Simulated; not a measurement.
# La on Au(100): change of the work function, part 3 of 5

Aim: the work function of Au(100) at several coverages of La (hollow site), and the dipole that each adsorbate carries.

Plane-wave DFT, LDA, built-in PAW.

So far, work function, upper face (eV): step 2 (the clean slab) 5.42; step 3 (17 atoms, coverage 0.25 ML, cell 2x2) 2.25.

**4. The covered slab, coverage 0.5 ML**

System of this step: La/Au(100). The cell holds 18 atoms: 16 Au and 2 La. Its edges and angles: a = 5.770 Å, b = 5.770 Å, c = 26.956 Å, α = 90.0°, β = 90.0°, γ = 90.0°. Vacuum lies along c.

Another coverage, to see how the dipoles act on each other as their distance changes.

input.yaml reads:

```yaml
crystal:
  lattice:
    - [5.7699913344, 0.0, 0.0]
    - [0.0, 5.7699913344, 0.0]
    - [0.0, 0.0, 26.9558748556]
  atoms:
    - { symbol: Au, position: [0.25, 0.25, 0.3338789799] }
    - { symbol: Au, position: [0.0, 0.0, 0.4095582154] }
    - { symbol: Au, position: [0.25, 0.25, 0.4834131975] }
    - { symbol: Au, position: [0.0, 0.0, 0.556014038] }
    - { symbol: Au, position: [0.25, 0.75, 0.3338789799] }
    - { symbol: Au, position: [0.0, 0.5, 0.4095582154] }
    - { symbol: Au, position: [0.25, 0.75, 0.4834131975] }
    - { symbol: Au, position: [0.0, 0.5, 0.556014038] }
    - { symbol: Au, position: [0.75, 0.25, 0.3338789799] }
    - { symbol: Au, position: [0.5, 0.0, 0.4095582154] }
    - { symbol: Au, position: [0.75, 0.25, 0.4834131975] }
    - { symbol: Au, position: [0.5, 0.0, 0.556014038] }
    - { symbol: Au, position: [0.75, 0.75, 0.3338789799] }
    - { symbol: Au, position: [0.5, 0.5, 0.4095582154] }
    - { symbol: Au, position: [0.75, 0.75, 0.4834131975] }
    - { symbol: Au, position: [0.5, 0.5, 0.556014038] }
    - { symbol: La, position: [0.25, 0.25, 0.6661210201] }
    - { symbol: La, position: [0.75, 0.75, 0.6661210201] }
kpoints:
  mp_grid: { grid: [5, 5, 1] }
hamiltonian:
  xc: lda
scf:
  occupations: { method: fermi_dirac, width: 0.1 }
  convergence: { dr2_threshold: 1.0e-08 }
efield:
  axis: 3
  dipole_correction: true
  ramp_position: 0.97
  ramp_width: 0.06
relax:
  f_tol: 0.02
  max_steps: 60
  constraints: [{ sites: [0, 1, 4, 5, 8, 9, 12, 13] }]
output:
  bader: true
  dos: { projected: true, e_range: [-8, 4] }
  write_potential: true
  write_density: true
  volumetric_format: npy
```

Command:

```
$ dft run input.yaml --threads 4 --pin off --max-ram 12288MiB --backend cpu --events-out ev --progress --plain --runs-dir out
```

Numbers of over 12 decimals in the logs are rounded to 6 here.

The log of the run:

```text
[...]
Crystal: 18 atoms, lattice volume = 897.437 Å³
Basis set: ecut = 420 eV, 17583 PW (Γ)
Bands: 196, of which v1, the nominal top of the filled ones, is band 163 counted from 1 (162 counted from 0)
Symmetry: 16 space group operations
[...]
k-points: 6 of 25
[...]
SCF iter   1: F=—  HF=-217985.883102 eV  |F-HF|=—  |Δ(HF+E_count)|=         —  Δρ=1.24e-2  dr2=1.04e1  ethr=1.77e-3  p=0.411 e·Å  D=8.29e-2 V/Å  ΔV_dip=-2.23 eV  dr2_dipole=2.48e0  V_vac-E_F(+/−)=2.99/5.22 eV  ⟨swp⟩=8.0  Hψ=4587  notcnv=0
[...]
SCF iter  11: F=-217985.638842 eV  HF=-217985.638842 eV  |F-HF|=1.19e-9  |Δ(HF+E_count)|=   1.36e-8  Δρ=6.44e-7  dr2=9.54e-9  ethr=3.07e-12  p=0.456 e·Å  D=9.20e-2 V/Å  ΔV_dip=-2.48 eV  dr2_dipole=2.16e-10  V_vac-E_F(+/−)=3.03/5.51 eV  ⟨swp⟩=9.3  Hψ=8875  notcnv=0
SCF 1 converged in 11 iterations: F = -217985.638842 eV  dr2 = 9.54e-9
[...]
relax step   1: F+E_penalty+E_count = -217985.63884225 eV  Δ(F+E_penalty+E_count) = +0.000e0 eV  max|allowed force component| = 1.830e0 eV/Å  Δτ_max = 0.0000 Å  (11 SCF iters, accepted)
[...]
SCF iter  11: F=-217986.722720 eV  HF=-217986.722720 eV  |F-HF|=5.47e-9  |Δ(HF+E_count)|=   9.58e-9  Δρ=8.47e-7  dr2=7.02e-9  ethr=3.07e-12  p=0.455 e·Å  D=9.18e-2 V/Å  ΔV_dip=-2.48 eV  dr2_dipole=6.03e-11  V_vac-E_F(+/−)=3.04/5.52 eV  ⟨swp⟩=10.0  Hψ=9033  notcnv=0
SCF 2 converged in 11 iterations: F = -217986.722720 eV  dr2 = 7.02e-9
relax step   2: F+E_penalty+E_count = -217986.72272010 eV  Δ(F+E_penalty+E_count) = -1.084e0 eV  max|allowed force component| = 1.822e0 eV/Å  Δτ_max = 0.1949 Å  (11 SCF iters, accepted)
SCF iter   1: F=—  HF=-217987.616707 eV  |F-HF|=—  |Δ(HF+E_count)|=         —  Δρ=4.13e-3  dr2=8.27e-1  ethr=2.12e-3  p=0.455 e·Å  D=9.18e-2 V/Å  ΔV_dip=-2.48 eV  dr2_dipole=2.39e-1  V_vac-E_F(+/−)=3.03/5.51 eV  ⟨swp⟩=5.7  Hψ=2975  notcnv=0  defer=1
[...]
SCF iter  12: F=-217987.536809 eV  HF=-217987.536809 eV  |F-HF|=1.25e-9  |Δ(HF+E_count)|=   2.82e-9  Δρ=4.71e-7  dr2=2.87e-9  ethr=3.07e-12  p=0.454 e·Å  D=9.16e-2 V/Å  ΔV_dip=-2.47 eV  dr2_dipole=4.86e-10  V_vac-E_F(+/−)=3.04/5.51 eV  ⟨swp⟩=11.7  Hψ=8098  notcnv=0
SCF 3 converged in 12 iterations: F = -217987.536809 eV  dr2 = 2.87e-9
[...]
relax step   3: F+E_penalty+E_count = -217987.53680895 eV  Δ(F+E_penalty+E_count) = -8.141e-1 eV  max|allowed force component| = 1.450e0 eV/Å  Δτ_max = 0.1908 Å  (12 SCF iters, accepted)
[...]
relax step   4: F+E_penalty+E_count = -217988.00600804 eV  Δ(F+E_penalty+E_count) = -4.692e-1 eV  max|allowed force component| = 5.273e-1 eV/Å  Δτ_max = 0.1950 Å  (12 SCF iters, accepted)
[...]
relax step   5: F+E_penalty+E_count = -217988.07675921 eV  Δ(F+E_penalty+E_count) = -7.075e-2 eV  max|allowed force component| = 2.259e-1 eV/Å  Δτ_max = 0.1995 Å  (12 SCF iters, accepted)
[...]
relax step   6: F+E_penalty+E_count = -217988.09178799 eV  Δ(F+E_penalty+E_count) = -1.503e-2 eV  max|allowed force component| = 1.122e-1 eV/Å  Δτ_max = 0.0509 Å  (10 SCF iters, accepted)
[...]
relax step   7: F+E_penalty+E_count = -217988.09407554 eV  Δ(F+E_penalty+E_count) = -2.288e-3 eV  max|allowed force component| = 2.975e-2 eV/Å  Δτ_max = 0.0118 Å  (9 SCF iters, accepted)
SCF iter   1: F=—  HF=-217988.094190 eV  |F-HF|=—  |Δ(HF+E_count)|=         —  Δρ=9.36e-5  dr2=4.00e-4  ethr=7.47e-7  p=0.469 e·Å  D=9.46e-2 V/Å  ΔV_dip=-2.55 eV  dr2_dipole=7.94e-5  V_vac-E_F(+/−)=2.94/5.49 eV  ⟨swp⟩=2.7  Hψ=2046  notcnv=0
[...]
SCF iter   8: F=-217988.094215 eV  HF=-217988.094215 eV  |F-HF|=8.44e-10  |Δ(HF+E_count)|=  6.11e-10  Δρ=3.13e-7  dr2=2.72e-9  ethr=3.07e-12  p=0.470 e·Å  D=9.47e-2 V/Å  ΔV_dip=-2.55 eV  dr2_dipole=1.38e-10  V_vac-E_F(+/−)=2.94/5.49 eV  ⟨swp⟩=11.2  Hψ=8278  notcnv=0
SCF 8 converged in 8 iterations: F = -217988.094215 eV  dr2 = 2.72e-9
relax step   8: F+E_penalty+E_count = -217988.09421490 eV  Δ(F+E_penalty+E_count) = -1.394e-4 eV  max|allowed force component| = 1.521e-3 eV/Å  Δτ_max = 0.0038 Å  (8 SCF iters, accepted)
[...]
SCF converged after 8 iterations
Free energy (F): -217988.094215 eV
[...]
Internal energy: -217987.658971 eV  (E = F + TS)
E sigma→0 (E₀):  -217987.876593 eV
Entropy (-TS):   -0.435244 eV (-24.180 meV/atom)
Fermi energy:    4.573486 eV
Dipole field:    D = 0.094672 V/Å  (p = 0.469530 e·Å, saw-weighted, corrected)
Work function:   Φ+ = 2.9369 eV   Φ− = 5.4889 eV
[...]
--- Forces (eV/Å), atoms counted from 1 ---
  atom   1  Au     0.00000000    -0.00000000     0.30072533
  atom   2  Au     0.00000000     0.00000000    -0.34509908
  atom   3  Au     0.00000000     0.00000000     0.00000950
  atom   4  Au    -0.00000000    -0.00000000    -0.00035458
  atom   5  Au     0.00000000     0.00000000     0.38885169
  atom   6  Au     0.00000000     0.00000000    -0.34509908
  atom   7  Au     0.00000000     0.00000000     0.00152126
  atom   8  Au    -0.00000000     0.00000000    -0.00035458
  atom   9  Au     0.00000000     0.00000000     0.38885169
  atom  10  Au     0.00000000     0.00000000    -0.34509908
  atom  11  Au     0.00000000     0.00000000     0.00152126
  atom  12  Au    -0.00000000     0.00000000    -0.00035458
  atom  13  Au     0.00000000    -0.00000000     0.30072533
  atom  14  Au     0.00000000    -0.00000000    -0.34509908
  atom  15  Au     0.00000000     0.00000000     0.00000950
  atom  16  Au    -0.00000000     0.00000000    -0.00035458
  atom  17  La    -0.00000000     0.00000000    -0.00003889
  atom  18  La    -0.00000000     0.00000000    -0.00003889
  max |Σ_I F_I| component: 3.23e-4 eV/Å
--- Band table (eV; the first three rows and the last of 6) ---
  k-point 0: bands = [... 159 lower, 3.9448, 4.3602, 4.3821, 4.5635, 4.5635, 4.5830, 4.5879, 4.6916, ... 29 higher]
  k-point 1: bands = [... 159 lower, 4.1301, 4.2134, 4.5741, 4.5872, 4.6382, 4.6663, 4.7352, 5.1583, ... 29 higher]
  k-point 2: bands = [... 159 lower, 4.4060, 4.4583, 4.5982, 4.6006, 4.6261, 5.1238, 5.2128, 5.2322, ... 29 higher]
  k-point 5: bands = [... 159 lower, 3.1915, 3.4279, 3.8653, 4.1146, 4.4585, 5.0096, 5.0394, 5.1846, ... 29 higher]
--- Relaxed structure (8 steps of the walk, 8 accepted, 0 SCFs on fresh bases) ---
  F+E_penalty+E_count = -217988.09421490 eV   max|allowed force component| = 1.521e-3 eV/Å
  atoms:
    - { symbol: Au, position: [0.25, 0.25, 0.333879] }
    - { symbol: Au, position: [0.0, 0.0, 0.409558] }
    - { symbol: Au, position: [0.25, 0.25, 0.482841] }
    - { symbol: Au, position: [0, 0, 0.560005] }
    - { symbol: Au, position: [0.25, 0.75, 0.333879] }
    - { symbol: Au, position: [0.0, 0.5, 0.409558] }
    - { symbol: Au, position: [0.25, 0.75, 0.483547] }
    - { symbol: Au, position: [0, 0.5, 0.560005] }
    - { symbol: Au, position: [0.75, 0.25, 0.333879] }
    - { symbol: Au, position: [0.5, 0.0, 0.409558] }
    - { symbol: Au, position: [0.75, 0.25, 0.483547] }
    - { symbol: Au, position: [0.5, 0, 0.560005] }
    - { symbol: Au, position: [0.75, 0.75, 0.333879] }
    - { symbol: Au, position: [0.5, 0.5, 0.409558] }
    - { symbol: Au, position: [0.75, 0.75, 0.482841] }
    - { symbol: Au, position: [0.5, 0.5, 0.560005] }
    - { symbol: La, position: [0.25, 0.25, 0.638072] }
    - { symbol: La, position: [0.75, 0.75, 0.638072] }
--- Bader charges: 18 sites ---
  site symbol  charge [e]  shift [e]
     0     Au     -0.0426     0.0000
     1     Au      0.0411     0.0000
     2     Au     -0.0339     0.0000
     3     Au     -0.4444     0.0000
     4     Au     -0.0454     0.0000
     5     Au      0.0411     0.0000
     6     Au     -0.0061     0.0000
     7     Au     -0.4444     0.0000
     8     Au     -0.0454     0.0000
     9     Au      0.0411     0.0000
    10     Au     -0.0061     0.0000
    11     Au     -0.4444     0.0000
    12     Au     -0.0426     0.0000
    13     Au      0.0411     0.0000
    14     Au     -0.0339     0.0000
    15     Au     -0.4444     0.0000
    16     La      0.9344     0.0000
    17     La      0.9345     0.0000
  estimated error of the sums over rays = 5.0e-4 e
```

Run time: 2.9 min. Hardware: 4 threads of Intel Xeon 6975P-C (Granite Rapids), shared host; peak memory 3.8 GiB.

The steps of the relaxation:

```
step  energy less that of the first step (eV)  largest force component (eV/Å)
   1                                   0.0000                          1.8303
   2                                  -1.0839                          1.8224
   3                                  -1.8980                          1.4503
   4                                  -2.3672                          0.5273
   5                                  -2.4379                          0.2259
   6                                  -2.4529                          0.1122
   7                                  -2.4552                          0.0298
   8                                  -2.4554                          0.0015
```

Forces are held to the 16 operations that the run works with; a distortion that breaks them can't arise in this run.

The atoms that moved most (Å):

```
atom     dx     dy      dz  length
La18  0.000  0.000  -0.756   0.756
La17  0.000  0.000  -0.756   0.756
 Au4  0.000  0.000   0.108   0.108
 Au8  0.000  0.000   0.108   0.108
Au16  0.000  0.000   0.108   0.108
Au12  0.000  0.000   0.108   0.108
 Au3  0.000  0.000  -0.015   0.015
Au15  0.000  0.000  -0.015   0.015
```

This step gave:

```
energy at zero smearing        : -217987.8766 eV
work function, upper face      : 2.937 eV
work function, lower face      : 5.489 eV
dipole along the normal        : 0.4695 e·Å
step between the vacuum levels : -2.552 eV
```

Running mean over 2.04 Å of the planar mean; the ramp of the sawtooth is left out. Table of electron's electrostatic potential energy less the Fermi level by z:

```
z (Å)  electron's electrostatic potential energy less the Fermi level (eV)
  3.5                                                                 5.49
  4.0                                                                 5.49
  4.5                                                                 5.49
  5.0                                                                 5.49
  5.5                                                                 5.48
  6.0                                                                 5.45
  6.5                                                                 5.34
  7.0                                                                 4.85
  7.5                                                                 2.67
  8.0                                                                -1.62
  8.5                                                                -5.78
  9.0                                                                -7.69
  9.5                                                                -8.12
 10.0                                                                -8.28
 10.5                                                                -8.40
 11.0                                                                -8.55
 11.5                                                                -8.85
 12.0                                                                -9.01
 12.5                                                                -8.91
 13.0                                                                -8.64
 13.5                                                                -8.49
 14.0                                                                -8.44
 14.5                                                                -8.54
 15.0                                                                -8.74
 15.5                                                                -8.52
 16.0                                                                -7.38
 16.5                                                                -6.11
 17.0                                                                -5.94
 17.5                                                                -5.70
 18.0                                                                -3.85
 18.5                                                                -1.24
 19.0                                                                 1.04
 19.5                                                                 2.13
 20.0                                                                 2.58
 20.5                                                                 2.78
 21.0                                                                 2.87
 21.5                                                                 2.91
 22.0                                                                 2.93
 22.5                                                                 2.93
 23.0                                                                 2.94
 23.5                                                                 2.94
```

The density of states has structure finer than the step of the table below, so its rows give means over 0.25 eV, whole bins alone (the curve runs from -8 to 1.98 eV). Peaks (eV: height): -5.590: 71.2, -5.140: 62.8, -4.300: 69.9, -4.000: 64.2, -3.910: 66.0, -3.340: 71.0, 1.290: 202.

The density of states by energy, zero at the Fermi level; means over each step:

energy (eV), density of states (states/eV a cell) and a bar:
```
    -7.75          5 #
    -7.50          2 
    -7.25         10 ####
    -7.00         10 ###
    -6.75         16 ######
    -6.50         28 ###########
    -6.25         22 #########
    -6.00         30 ############
    -5.75         19 #######
    -5.50         30 ############
    -5.25         31 ############
    -5.00         35 ##############
    -4.75         35 ##############
    -4.50         45 ##################
    -4.25         41 #################
    -4.00         33 #############
    -3.75         33 #############
    -3.50         24 #########
    -3.25         37 ###############
    -3.00         36 ##############
    -2.75         33 #############
    -2.50         37 ###############
    -2.25         29 ############
    -2.00         31 ############
    -1.75         20 ########
    -1.50         10 ###
    -1.25          5 ##
    -1.00          6 ##
    -0.75          6 ##
    -0.50          7 ##
    -0.25          7 ##
     0.00         17 #######
     0.25          7 ##
     0.50          9 ###
     0.75         16 ######
     1.00         23 #########
     1.25         72 ##############################
     1.50         24 #########
     1.75         11 ####
```

Projected DOS per atom over height of the atomic layer and energy from the Fermi level. Layers: Au4 Au4 Au4 Au4 La2 from below.

Values in states/eV, 22 rows by 5 columns, each cell a mean:
```
 0.1  0.2  0.2  0.2  3.9
 0.2  0.2  0.1  0.2 23.7
 0.3  0.2  0.3  0.2  6.5
 0.2  0.3  0.1  0.2  2.2
 0.3  0.2  0.3  0.4  2.9
 0.2  0.3  0.3  0.3  1.0
 0.3  0.2  0.2  0.2  0.7
 0.7  0.4  0.3  0.2  0.5
 2.3  2.2  1.6  0.3  0.4
 2.9  2.5  1.7  0.8  0.3
 3.4  1.6  2.4  1.1  0.4
 2.9  1.2  2.6  1.7  0.4
 2.2  1.4  1.4  2.4  0.4
 2.3  1.7  1.6  2.7  0.4
 1.8  2.5  2.6  3.4  0.4
 1.4  2.0  1.8  2.9  0.3
 1.1  1.7  1.0  2.2  0.2
 1.1  2.2  1.4  1.7  0.1
 0.5  1.6  2.3  1.6  0.1
 0.2  0.9  1.3  0.9  0.1
 0.2  0.6  0.6  0.4  0.1
 0.1  0.3  0.3  0.2  0.1
```
Columns: height of the atomic layer (Å) from 9 to 17.2; rows upwards: energy from the Fermi level (eV) from -7.96 to 1.95.

The relaxation took 8 steps and lowered the energy by 2.5 eV; the largest force on the free atoms ends at 0.0015 eV/Å.

The covered face has 2.94 eV, -2.48 eV against the clean one; the bare back face has moved by +0.03 eV, a measure of how thin the slab is.

**5. Work function against coverage**

This step: plane-wave DFT, LDA, built-in PAW; work function against coverage.

The runs are now put side by side.

This step gave:

* work function of the clean face: 5.420 eV
* largest change of the work function: -3.167 eV

Work function of the covered face against coverage:

```
coverage (adsorbates/nm²)  work function of the covered face (eV)
                     0.00                                    5.42
                     3.00                                    2.25
                     6.01                                    2.94
```

The dipole per adsorbate comes from the change of the cell's dipole. Coverage, by row:

```
coverage (1/nm²)  coverage (ML)  work function (eV)  change (eV)  dipole per adsorbate, positive end outwards (debye)  mean height of the added atoms over the highest substrate atom (Å)
           3.004           0.25               2.253       -3.167                                                2.829                                                               1.845
           6.007            0.5               2.937       -2.483                                                1.111                                                               2.104
```

[end of part 3 of 5]

[Logs are printed without paths, hosts, clocks, repeated set-up lines and the standing remarks that a program may print on its own settings, such as how far it seeks lower states.]

[Hosts, paths, dates, database ids (printed as entryN), source tags and the programs' standing remarks are cut or masked in the printed files.]

[Maps of the electrostatic potential energy from the program leave out the sawtooth potential of an applied field or a dipole correction, so their vacuum need not be flat; planar profiles and work functions include it.]

[The density of states shown here was stored with 400 of the rows of the run's finer table, so its peaks can read low, often by over a quarter, or be missed, and its means over a window can be off by a tenth or more.]
